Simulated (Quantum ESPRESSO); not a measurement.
# The (110) face of zinc-blende ZnS (10-atom slab): surface electronic structure, part 5 of 5

Aim: the bands that angle-resolved photoemission would see on the (110) face of zinc-blende ZnS (10-atom slab), and the vacuum level.

Quantum ESPRESSO 7.5; DFT, PBEsol, plane waves, ultrasoft GBRV pseudopotentials, scalar-relativistic.

So far, gap on the k-mesh (eV): step 3 (self-consistent run) 2.38.

## (6) Bands by layer (continued)

A(k,E), top over k along the path and E. Zero: valence-band maximum.

Ten even steps from '_' (0.05 eV⁻¹) to '@' (4.66 eV⁻¹), each cell a mean:
```
::::::::..................::::::::::::::::::::......::::::::
........::::::::::::............::::::::::......______......
....::....::::::..................::............::..____....
::::..::::::::............::::::::..::::::::::::::::::::::::
::::--::::..::::................::------::::......::------::
........--::::........::::------::..__............::........
____....____..........::::......______________..____....____
____________________..______________________________________
____________________________________________________________
____________________________________________________________
____________________________________________________________
__________________..________________________________________
________....::------------::::::::........__________________
::::::::::::::::....::::--++****++==----------::::::::::::::
--------::::::::::::::::::::::::----....::::----------------
::::::::::------::::::::....______::--::::::::::..::::::::::
::::::::::::::..............__........::::....::::::::::::::
__..::::::::..........____..........::..____________________
::::::................................::::....______....::::
::::::................................::::::::::::--------::
....................__....................::::----::::......
%%%%%%%%################################%%%%@@@@@@@@@@%%%%%%
```
Columns: k along the path (Å⁻¹) from 0 to 2.80; rows upwards: E (eV) from -5.80 to 6.98.

A(k,E), middle over k along the path and E. Zero: valence-band maximum.

Ten even steps from '0' (0.03 eV⁻¹) to '9' (3.63 eV⁻¹), each cell a mean:
```
221101112244322223333333222212
000111134321112222322332200000
111123321100000011111123331001
222344322111111211233322123322
344311112221111123422111123443
211121111112222221001111111112
000000001111222200000000000000
000000000010000000000000000000
000000000000000000000000000000
000000000000000000000000000000
000000000000000000000000000000
000000001100000000000000000000
000011233333221111100000000000
111112222222356654433222211111
222222211122344453223223332222
555443233333311112322332234555
322222221121111111122233333333
013222222110001111100100000000
221111111111100001122111111112
332222222222222122234322223443
111111111111112211111343333111
777777777776666666667799987776
```
Columns: k along the path (Å⁻¹) from 0 to 2.80; rows upwards: E (eV) from -5.80 to 6.98.

Peaks of A(k,E) at the labelled points: for each region the eleven nearest the zero at most, each over 6 % of that point's highest, and the highest may be left out; weight and spread sum the levels within three half widths or 0.3 eV, so near peaks share levels. Peaks of the spectral function, the first 40 of 131 rows:

| point | weight on | E (eV) | A (1/eV) | weight near the peak | rms spread of levels (eV) |
| --- | --- | --- | --- | --- | --- |
| X | total | -4.04 | 7.496 | 5 | 0.124 |
| X | total | -2.7 | 4.848 | 3 | 0.182 |
| X | total | -2.14 | 4.936 | 3 | 0.131 |
| X | total | -1.54 | 5.518 | 4 | 0.178 |
| X | total | -1.3 | 4.676 | 4 | 0.178 |
| X | total | -0.7 | 2.741 | 2 | 0.225 |
| X | total | 2.7 | 2.324 | 1 | 0 |
| X | total | 3.62 | 2.722 | 1 | 0 |
| X | total | 4.14 | 4.868 | 3 | 0.146 |
| X | total | 4.42 | 3.914 | 4 | 0.232 |
| X | total | 4.66 | 3.582 | 2 | 0.125 |
| X | top | -4.04 | 2.809 | 1.734 | 0.12 |
| X | top | -2.7 | 1.734 | 0.848 | 0.118 |
| X | top | -2.06 | 1.242 | 0.576 | 0.11 |
| X | top | -1.54 | 2.367 | 1.718 | 0.184 |
| X | top | -0.7 | 1.081 | 0.875 | 0.224 |
| X | top | 2.7 | 0.851 | 0.366 | 0 |
| X | top | 3.6 | 1.129 | 0.447 | 0 |
| X | top | 4.12 | 1.339 | 0.815 | 0.152 |
| X | top | 4.44 | 1.248 | 1.267 | 0.245 |
| X | top | 4.66 | 1.409 | 0.756 | 0.123 |
| X | top | 5.12 | 1.642 | 1.113 | 0.222 |
| X | middle | -4.24 | 2.449 | 1.531 | 0.119 |
| X | middle | -2.7 | 1.38 | 1.305 | 0.187 |
| X | middle | -2.3 | 2.684 | 2.319 | 0.241 |
| X | middle | -1.3 | 1.109 | 0.564 | 0.127 |
| X | middle | -0.7 | 0.579 | 0.249 | 0.158 |
| X | middle | 2.7 | 0.622 | 0.267 | 0 |
| X | middle | 4.14 | 2.198 | 1.37 | 0.137 |
| X | middle | 5.12 | 1.576 | 0.773 | 0.149 |
| X | middle | 5.7 | 0.46 | 0.136 | 0 |
| X | middle | 6.56 | 1.125 | 0.486 | 0.022 |
| Γ | total | -4.06 | 2.824 | 1 | 0 |
| Γ | total | -3.5 | 2.978 | 2 | 0.161 |
| Γ | total | -3.18 | 2.946 | 2 | 0.161 |
| Γ | total | -2.24 | 5.595 | 3 | 0.081 |
| Γ | total | -1.64 | 4.912 | 2 | 0.031 |
| Γ | total | -1.18 | 3.206 | 3 | 0.333 |
| Γ | total | -0.8 | 3.179 | 2 | 0.186 |
| Γ | total | -0.22 | 6.858 | 4 | 0.107 |

## (7) Summary of results

```
ionisation potential                                                          : 6.09 eV
electron affinity (Kohn–Sham)                                                 : 3.70 eV
Zn 3d centre of the filled part above −10 eV, from the plotted curve, layer 1 : -5.90 eV
Zn 3d centre of the filled part above −10 eV, from the plotted curve, layer 3 : -5.88 eV
```

What this shows: The valence top of the (110) face of zinc-blende ZnS (10-atom slab) lies 6.09 eV below the vacuum and the lowest empty level 3.70 eV. Only the strongest levels a point were stored, too few to count surface states. At 21.2 eV the valence spectrum has its highest listed peaks within 10.2 eV at 0.6 eV (S 3p), 1.1 eV (S 3p), 2.2 eV (S 3p), 4.4 eV (S 3p) and 6.1 eV (Zn 3d). At 1486.7 eV the valence spectrum has its highest listed peak within 13 eV at 6.0 eV (Zn 3d). The shell named is the one with most of the intensity, cross sections included, not always the one with most states there. In the main run, from 1486.7 eV towards hard X-rays the S 3s share grows by 41 points, as its cross section falls more slowly with photon energy than those of the shells it gains on. Semilocal functionals put filled localised shells such as Zn 3d too near the top of the filled states. The slab's own atoms span 7.8 Å, so bulk bands appear as a few quantum-well levels, and states of the two faces can mix. The affinity uses the Kohn–Sham gap, which is too small, so the true affinity is lower and the true ionisation potential usually higher.

Wall times in the study that this comes from, which may hold more runs than are used here (PBEsol, ZnS, 10 atoms, cutoff 544.2 eV), on shared hosts:

| program | run | k-mesh | hardware | wall time |
| --- | --- | --- | --- | --- |
| Quantum ESPRESSO's pw.x | relaxation of atoms (stopped at its time limit) | 6×4×1 | 4 MPI ranks of Intel Xeon 6975P-C (Granite Rapids) | 26 min |
| Quantum ESPRESSO's pw.x | SCF | 8×6×1 | 4 MPI ranks of Intel Xeon 6975P-C (Granite Rapids) | 2 min |
| Quantum ESPRESSO's pp.x and average.x | post-processing | 8×6×1 | 1 thread of Intel Xeon 6975P-C (Granite Rapids) | 3.9 s |
| Quantum ESPRESSO's projwfc.x | projections | 8×6×1 | 4 MPI ranks of Intel Xeon 6975P-C (Granite Rapids) | 2.9 s |
| Quantum ESPRESSO's pw.x | bands at fixed density | – | 4 MPI ranks of Intel Xeon 6975P-C (Granite Rapids) | 3.2 min |

Each time is that of one step. Some steps read the files of earlier runs, which need not all be listed here.

[Logs are printed without paths, hosts, clocks, repeated set-up lines and the standing remarks that a program may print on its own settings, such as how far it seeks lower states.]

[Hosts, paths, dates, database ids (printed as entryN), source tags and the programs' standing remarks are cut or masked in the printed files.]

[Maps of the electrostatic potential energy from the unnamed code leave out the sawtooth potential of an applied field or a dipole correction, so their vacuum need not be flat; work functions include it.]
